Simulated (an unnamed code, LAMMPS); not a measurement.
# Liquid furan at 340 K (162 atoms): cheaper and dearer calculations compared, part 2 of 3

Aim: see how far forces, energy, pressure and gap of liquid furan at 340 K (162 atoms) move when the settings change, and what each change costs. A setting counts as converged where the r.m.s. difference of forces stays under 1 % of the r.m.s. force.

unnamed code; Kohn-Sham DFT, PBE+D4, PAW (set soft_2), plane waves.

The cell: 72 C, 18 O and 72 H. The network of contacts between molecules at the start is that of the classical potential that made the cell. The density was typed from a rule of thumb and may lie off the real one at this temperature. Sampling is at Γ alone, for a cell whose shortest periodic width is 13 Å.

So far. Step 4 (Functional PBEsol+D4): Forces differ from the reference by 164 meV/Å r.m.s., 17 % of their size; the pressure by -0.42 GPa and the gap by -0.014 eV. Step 5 (Functional BLYP+D4): Forces differ from the reference by 167 meV/Å r.m.s., 17 % of their size; the pressure by +0.13 GPa and the gap by -0.025 eV.

## Step 6: Support functions low

With localised support functions most steps grow linearly with size, though the diagonalisation grows faster unless the density matrix is cut; this run measures error and cost at this size.

This step: Kohn-Sham DFT, PBE+D4, PAW (set soft_2), localised support functions (low) (unnamed code).

File input.yaml:

```yaml
crystal:
  lattice:
    - [12.93582, 0.0, 0.0]
    - [0.0, 12.93582, 0.0]
    - [0.0, 0.0, 12.93582]
  atoms:
    [... the 162 atom lines of step 3 ...]
kpoints:
  mp_grid: { grid: [1, 1, 1] }
hamiltonian:
  xc: pbe
  dispersion: d4
scf:
  occupations: { method: gaussian, width: 0.025 }
  eigensolver: { kind: { support_functions: { accuracy: low } } }
  max_iter: 150
output:
  forces: true
  stress: true
  populations: true
  dos:
    method: { smearing: { sigma: 0.1 } }
    de: 0.1
    projected: { site_lists: { C: [C], H: [H], O: [O] } }
  eigenvalues: true
```

The run is started by

```console
dft run input.yaml --threads 8 --pin off --max-ram 15872MiB --backend cpu --events-out ev --progress --plain --runs-dir out
```

Numbers of over 12 decimals in the logs are rounded to 6 here.

The log of the run:

```text
Warning: scf.eigensolver.kind.support_functions: disabling space-group detection — the functions' gradient is summed over unrotated k-points, so no spatial operation reduces the k-mesh or symmetrises the density; time reversal is kept, so that k and −k are solved as one point where they differ and the mesh holds both, and exact exchange and, on two spinor components, a DFT+U term hold to it where the run has them: [...]
settings of this run that can trade accuracy for cost: scf.eigensolver.kind.support_functions; scf.eigensolver.kind.support_functions.accuracy: low [...]
[...]
Crystal: 162 atoms, lattice volume = 2164.621 Å³
Basis set: ecut = 420 eV, 42379 PW (Γ), exchange–correlation on 180×180×180 points (8 copies of the dense FFT grid, shifted against one another)
Bands: 281, of which v1, the nominal top of the filled ones, is band 234 counted from 1 (233 counted from 0)
Symmetry: 1 space group operations
k-points: 1
[...]
SCF iter   1: F=—  HF=-29473.090869 eV  |F-HF|=—  |Δ(HF+E_count)|=         —  Δρ=1.23e-1  dr2=4.35e2  ethr=1.00e-1
[...]
SCF iter  11: F=—  HF=-29403.045357 eV  |F-HF|=—  |Δ(HF+E_count)|=   3.33e-3  Δρ=5.01e-5  dr2=1.07e-4  ethr=9.01e-8  κ⁻¹=7.0e-5(r=7)
SCF iter  12: F=-29403.046377 eV  HF=-29403.046390 eV  |F-HF|=1.25e-5  |Δ(HF+E_count)|=   1.03e-3  Δρ=2.29e-5  dr2=2.53e-5  ethr=2.29e-8
SCF 1 converged in 12 iterations: F = -29403.058318 eV  dr2 = 2.53e-5
[...]
output.dos: on the support functions the solved levels are converged up to 3.315 eV from the Fermi level, so that the curves end at 2.680 eV, below the run's highest bands: a larger scf.n_extra_bands or scf.max_iter (beside forces or a stress its default or more) can extend them
SCF converged after 12 iterations
Stability not checked: this state was not tested for a lower state beside it, because the mixer in use, unlike msr1, does not test its closes by its own steps (another_mixer; see scf.mixing.algorithm and scf.lower_state_search)
Free energy (F): -29403.058318 eV
[...]
Internal energy: -29403.058318 eV  (E = F + TS)
E sigma→0 (E₀):  -29403.058318 eV
Fermi energy:    1.167487 eV
[...]
Σ components = -29403.058318   (vs F -29403.058318, Δ=0.00e0)
--- Forces (eV/Å), atoms counted from 1 ---
  atom   1  C      0.42340680     2.49275471    -1.60946429
  atom   2  C      1.42861526     0.66668029     0.51361314
  atom   3  C     -1.34656407    -1.68329555    -0.45293325
  atom   4  O      0.96239570     1.79118807     0.78281739
[...]
atom 162  H     -0.48415196    -0.71968357     0.41813416
  max |Σ_I F_I| component: 3.06e-3 eV/Å
--- Stress (GPa, compression-positive) ---
        0.811093       0.618228       0.151686
        0.618228       0.022177       0.274496
        0.151685       0.274500       0.224626
  P = ⅓ Tr σ = 0.3526 GPa (3.526 kbar)
--- Band table (eV) ---
[...]
--- Löwdin populations: 162 sites ---
  site symbol       q [e]
     0      C      4.2125
     1      C      4.1667
     2      C      4.0181
[...]
161      H      0.7868
  spilling = 0.013814 (of n_electrons = 468.000000)
[...]
```

The job ended after 75 s (8 threads of Arm Neoverse V2, shared host; peak memory 3.8 GiB; 9.6 min of CPU time).

The program notes that the band table was not solved further than the SCF left it and it switched symmetry off.

Keys that differ from the reference: support_functions.accuracy = "low" and scf.max_iter = 150.

Forces differ from the reference by 4.8 meV/Å r.m.s., 0.50 % of their size, within a tolerance of 1 %; the energy by -3.9 meV/atom. It took 75 s and 12 cycles; the reference's time can't be set against it, since the two runs asked for unlike analyses.

## Step 7: Own harder PAW set (930 eV)

Another set of potentials is tried, to see how much of the result hangs on them. Both sets freeze the same number of core electrons. Besides, the cutoff goes from 420 to 930 eV.

This step: Kohn-Sham DFT, PBE+D4, PAW (dft set), plane waves (unnamed code).

Edit input.yaml of step 6 so:

```diff
@@ -12,6 +12,5 @@
   dispersion: d4
+  pseudopotentials: { kind: paw, source: dft }
 scf:
   occupations: { method: gaussian, width: 0.025 }
-  eigensolver: { kind: { support_functions: { accuracy: low } } }
-  max_iter: 150
 output:
```

The log of the run:

```text
[...]
Crystal: 162 atoms, lattice volume = 2164.621 Å³
Basis set: ecut = 930 eV, 139513 PW (Γ), exchange–correlation on 288×288×288 points (8 copies of the dense FFT grid, shifted against one another)
Bands: 396, of which v1, the nominal top of the filled ones, is band 234 counted from 1 (233 counted from 0)
Symmetry: 1 space group operations
[...]
k-points: 1
[...]
SCF iter   1: F=—  HF=-29530.751123 eV  |F-HF|=—  |Δ(HF+E_count)|=         —  Δρ=1.21e-1  dr2=4.16e2  ethr=3.10e-3  ⟨swp⟩=6.0  Hψ=2040  notcnv=0  defer=59
[...]
SCF iter  12: F=—  HF=-29402.646805 eV  |F-HF|=—  |Δ(HF+E_count)|=   8.37e-7  Δρ=3.90e-6  dr2=3.28e-7  ethr=6.46e-10  ⟨swp⟩=2.0  Hψ=480  notcnv=0  defer=149
SCF iter  13: F=-29402.646805 eV  HF=-29402.646805 eV  |F-HF|=2.06e-8  |Δ(HF+E_count)|=   3.24e-8  Δρ=1.51e-6  dr2=5.74e-8  ethr=2.14e-11  ⟨swp⟩=21.0  Hψ=3494  notcnv=0
SCF 1 converged in 13 iterations: F = -29402.646805 eV  dr2 = 5.74e-8
[...]
SCF converged after 13 iterations
Free energy (F): -29402.646805 eV
[...]
Internal energy: -29402.646805 eV  (E = F + TS)
E sigma→0 (E₀):  -29402.646805 eV
Fermi energy:    1.174046 eV
[...]
Σ components = -29402.646805   (vs F -29402.646805, Δ=0.00e0)
--- Forces (eV/Å), atoms counted from 1 ---
  atom   1  C      0.41121998     2.48252871    -1.60797214
  atom   2  C      1.43401401     0.66945856     0.51705277
  atom   3  C     -1.31794497    -1.67710511    -0.42720010
  atom   4  O      0.97589630     1.81514955     0.75314830
[...]
atom 162  H     -0.48336378    -0.71897590     0.41731739
  max |Σ_I F_I| component: 8.47e-5 eV/Å
--- Stress (GPa, compression-positive) ---
        0.867456       0.624300       0.161295
        0.624300       0.067283       0.273894
        0.161295       0.273894       0.278742
  P = ⅓ Tr σ = 0.4045 GPa (4.045 kbar)
--- Band table (eV) ---
[...]
--- Löwdin populations: 162 sites ---
  site symbol       q [e]
     0      C      4.2055
     1      C      4.1610
     2      C      4.0049
[...]
161      H      0.7925
  spilling = 0.013899 (of n_electrons = 468.000000)
```

Wall time 58 s (8 threads); peak memory 8.2 GiB.

Keys that differ from the reference: hamiltonian.pseudopotentials.kind = "paw" and hamiltonian.pseudopotentials.source = "dft".

Forces differ from the reference by 16 meV/Å r.m.s., 1.7 % of their size; the pressure by +0.032 GPa. It took 58 s and 13 cycles; the reference's time can't be set against it, since the two runs asked for unlike analyses.

## Step 8: Another setting: scf.n_extra_bands = 8 and total_charge = 1

Changed here: scf.n_extra_bands = 8 and total_charge = 1.

This step: Kohn-Sham DFT, PBE+D4, PAW (set soft_2), plane waves (unnamed code).

input.yaml, the sections that differ from step 7:

```yaml
hamiltonian:
  xc: pbe
  dispersion: d4
scf:
  occupations: { method: gaussian, width: 0.025 }
  n_extra_bands: 8
output:
  forces: true
  stress: true
  populations: intrinsic
  dos:
    method: { smearing: { sigma: 0.08 } }
    de: 0.1
    projected: { site_lists: { C: [C], H: [H], O: [O] } }
  eigenvalues: true
total_charge: 1
# crystal, kpoints: as in step 7
```

The log of the run:

```text
[...]
Crystal: 162 atoms, lattice volume = 2164.621 Å³
Basis set: ecut = 420 eV, 42379 PW (Γ), exchange–correlation on 180×180×180 points (8 copies of the dense FFT grid, shifted against one another)
Bands: 242, of which v1, the nominal top of the filled ones, is band 234 counted from 1 (233 counted from 0)
Symmetry: 1 space group operations
[...]
k-points: 1
[...]
SCF iter   1: F=—  HF=-29401.909663 eV  |F-HF|=—  |Δ(HF+E_count)|=         —  Δρ=8.52e-3  dr2=2.52e0  ethr=1.77e-3  ⟨swp⟩=9.0  Hψ=1451  notcnv=0
[...]
SCF iter  22: F=—  HF=-29401.494024 eV  |F-HF|=—  |Δ(HF+E_count)|=   4.07e-8  Δρ=2.02e-6  dr2=1.81e-7  ethr=7.18e-11  ⟨swp⟩=2.0  Hψ=449  notcnv=0
SCF iter  23: F=-29401.494024 eV  HF=-29401.494024 eV  |F-HF|=2.85e-8  |Δ(HF+E_count)|=   2.51e-8  Δρ=1.33e-6  dr2=6.88e-8  ethr=2.14e-11  ⟨swp⟩=7.0  Hψ=1127  notcnv=0
SCF 1 converged in 23 iterations: F = -29401.494024 eV  dr2 = 6.88e-8
[...]
SCF converged after 23 iterations
Free energy (F): -29401.494024 eV
[...]
Internal energy: -29401.470149 eV  (E = F + TS)
E sigma→0 (E₀):  -29401.482086 eV
Entropy (-TS):   -0.023874 eV (-0.147 meV/atom)
Fermi energy:    -0.939116 eV
[...]
Σ components = -29401.494024   (vs F -29401.494024, Δ=0.00e0)
--- Forces (eV/Å), atoms counted from 1 ---
  atom   1  C      0.59132429     2.40999768    -1.37975283
  atom   2  C      1.26048245     0.52985028     0.59003758
  atom   3  C     -1.36557769    -1.65703408    -0.53880449
  atom   4  O      0.91989246     1.76176270     0.70587789
[...]
atom 162  H     -0.48076807    -0.70433010     0.42258540
  max |Σ_I F_I| component: 2.70e-4 eV/Å
--- Stress (GPa, compression-positive) ---
        0.921883       0.536119       0.164468
        0.536119       0.236768       0.223683
        0.164468       0.223684       0.378559
  P = ⅓ Tr σ = 0.5124 GPa (5.124 kbar)
--- Band table (eV) ---
[...]
--- intrinsic populations: 162 sites ---
  site symbol       q [e]
     0      C      4.2579
     1      C      4.2146
     2      C      4.0479
[...]
161      H      0.8034
  spilling = 0.000000 (of n_electrons = 467.000000)
```

The job ended after 20 s (8 threads; peak memory 2.1 GiB).

Forces differ from the reference by 58 meV/Å r.m.s., 6.0 % of their size.

## Step 9: Cost against change

Each row is set against the plane-wave reference (Kohn-Sham DFT, PBE+D4, PAW (set soft_2), plane waves; r.m.s. force component 0.958 eV/Å). Energies are set beside the reference only for runs with its functional, potentials and electron count. Times are for 8 threads of Arm Neoverse V2, shared host. The reference's time includes grids, which some other runs skip.

| run | Δ force, r.m.s. (meV/Å) | share of r.m.s. force (%) | Δ energy (meV/atom) | Δ pressure (GPa) | Δ gap (eV) | cycles | time | host memory (GiB) |
| --- | --- | --- | --- | --- | --- | --- | --- | --- |
| reference | - | - | - | - | - | 11 | 17 s | 2.7 |
| functional PBEsol+D4 | 164 | 17.1 | - | -0.423 | -0.0137 | 11 | 16 s | 2.7 |
| functional BLYP+D4 | 167 | 17.4 | - | 0.129 | -0.0251 | 11 | 18 s | 2.7 |
| support functions low | 4.79 | 0.500 | -3.93 | -0.0197 | -0.001 | 12 | 75 s | 3.8 |
| own harder PAW set (930 eV) | 15.9 | 1.66 | - | 0.0322 | -8.0e-4 | 13 | 58 s | 8.2 |
| scf.n_extra_bands = 8 and total_charge = 1 | 57.8 | 6.03 | - | - | - | 23 | 20 s | 2.1 |

## Step 10: What the reference run shows

With the settings judged, the reference run is read for its physics.

Length of the force by element:

| element | coordination | atoms | mean length of the force (eV/Å) | spread | least | most |
| --- | --- | --- | --- | --- | --- | --- |
| C | all | 72 | 1.94 | 0.865 | 0.239 | 3.89 |
| H | all | 72 | 0.892 | 0.579 | 0.144 | 2.33 |
| O | all | 18 | 1.38 | 0.512 | 0.573 | 2.42 |

Löwdin charges by element (they lack the spilled electrons, 0.040 e an atom on average):

| element | coordination | atoms | mean charge (e) | spread | least | most |
| --- | --- | --- | --- | --- | --- | --- |
| C | all | 72 | -0.0802 | 0.106 | -0.212 | 0.064 |
| H | all | 72 | 0.215 | 0.0103 | 0.186 | 0.245 |
| O | all | 18 | -0.180 | 0.0113 | -0.200 | -0.160 |

States in the cell by windows of 1 eV, zero at the Fermi level; the larger projections on atomic orbitals stand beside the total:

| from (eV) | to (eV) | total | C p | H s | O p |
| --- | --- | --- | --- | --- | --- |
| -10 | -9 | 21.3 | 9.9 | 4.7 | 3.5 |
| -9 | -8 | 7.4 | 3.3 | 0.4 | 3.4 |
| -8 | -7 | 64.8 | 28.4 | 10.7 | 22.2 |
| -7 | -6 | 64.3 | 41.1 | 13.9 | 7.2 |
| -6 | -5 | 43.4 | 21.3 | 4.3 | 14.9 |
| -5 | -4 | 1.9 | 1.4 | 0.0 | 0.5 |
| -4 | -3 | 33.9 | 24.3 | 0.1 | 9.2 |
| -3 | -2 | 29.2 | 28.8 | 0.0 | 0.2 |
| -2 | -1 | 7.0 | 6.9 | 0.0 | 0.0 |
| -1 | 1 | 0.0 | 0.0 | 0.0 | 0.0 |
| 1 | 2 | 5.5 | 4.1 | 0.1 | 0.8 |
| 2 | 3 | 35.8 | 23.6 | 2.4 | 4.6 |
| 3 | 4 | 49.2 | 24.6 | 7.1 | 0.5 |
| 4 | 5 | 45.1 | 13.8 | 8.3 | 0.6 |

Between -26 and -10 eV lie 195 more states.

The levels nearest the highest filled one (over half full), pooled over k-points and spins:

| level less the highest filled one (eV) | occupation |
| --- | --- |
| -0.262 | 2 |
| -0.241 | 2 |
| -0.185 | 2 |
| -0.119 | 2 |
| -0.102 | 2 |
| 0 | 2 |
| 3.70 | 0 |
| 3.78 | 0 |
| 3.84 | 0 |
| 3.91 | 0 |
| 3.93 | 0 |
| 3.96 | 0 |

Valence density in the bc plane at fractional x = 0.275, with atoms of C and O and H within 0.2 Å of it. It is the smooth field of the valence electrons, not physical close to the nuclei.

Values in e/Å³, 13 rows by 16 columns, each cell a mean:
```
0.0 0.0 0.0 0.0 0.0 0.0 0.1 0.1 0.0 0.0 0.0 0.0 0.0 0.2 0.3 0.1
0.2 0.0 0.0 0.0 0.0 0.0 0.1 0.1 0.1 0.0 0.0 0.0 0.1 1.1 1.7 0.8
0.9 0.1 0.0 0.0 0.0 0.0 0.0 0.1 0.1 0.0 0.0 0.0 0.0 0.2 0.9 1.7
0.2 0.0 0.0 0.1 0.1 0.0 0.0 0.1 0.1 0.0 0.0 0.0 0.0 0.0 0.1 0.3
0.0 0.0 0.3 1.0 0.9 0.1 0.0 0.0 0.0 0.0 0.0 0.0 0.0 0.0 0.0 0.0
0.0 0.0 0.5 1.7 0.7 0.1 0.0 0.0 0.0 0.0 0.0 0.0 0.0 0.0 0.1 0.1
0.0 0.1 0.7 1.6 0.5 0.0 0.0 0.0 0.1 0.1 0.0 0.0 0.1 0.3 0.3 0.0
0.0 0.0 0.1 0.3 0.1 0.1 0.2 0.2 0.7 1.0 0.1 0.0 0.1 0.6 1.0 0.1
0.0 0.0 0.0 0.0 0.0 0.3 1.5 1.6 1.8 1.3 0.2 0.0 0.0 0.1 0.1 0.0
0.0 0.0 0.0 0.0 0.0 0.1 1.2 2.0 0.8 1.8 1.5 0.5 0.0 0.0 0.0 0.0
0.0 0.2 0.1 0.0 0.0 0.1 2.2 3.4 1.6 1.3 0.3 0.1 0.0 0.0 0.0 0.0
0.0 0.2 0.1 0.0 0.0 0.0 0.1 0.2 1.2 0.6 0.0 0.0 0.0 0.0 0.0 0.0
0.0 0.0 0.0 0.0 0.0 0.0 0.0 0.0 0.2 0.1 0.0 0.0 0.0 0.0 0.0 0.0
```
Columns run along b (12.9 Å), rows up along c (12.9 Å). Atoms in or near the plane, at fractional coordinates: C at (0.60, 0.26), C at (0.54, 0.35), C at (0.44, 0.32), O at (0.44, 0.21), C at (0.54, 0.17), H at (0.68, 0.25), H at (0.57, 0.43), H at (0.38, 0.36), H at (0.54, 0.08), C at (0.97, 0.80), C at (0.89, 0.87), C at (0.20, 0.50), C at (0.22, 0.61).

(Continued in part 3 of 3.)

[Logs are printed without paths, hosts, clocks, repeated set-up lines and the standing remarks that a program may print on its own settings, such as how far it seeks lower states.]

[Hosts, paths, dates, database ids (printed as entryN), source tags and the programs' standing remarks are cut or masked in the printed files.]
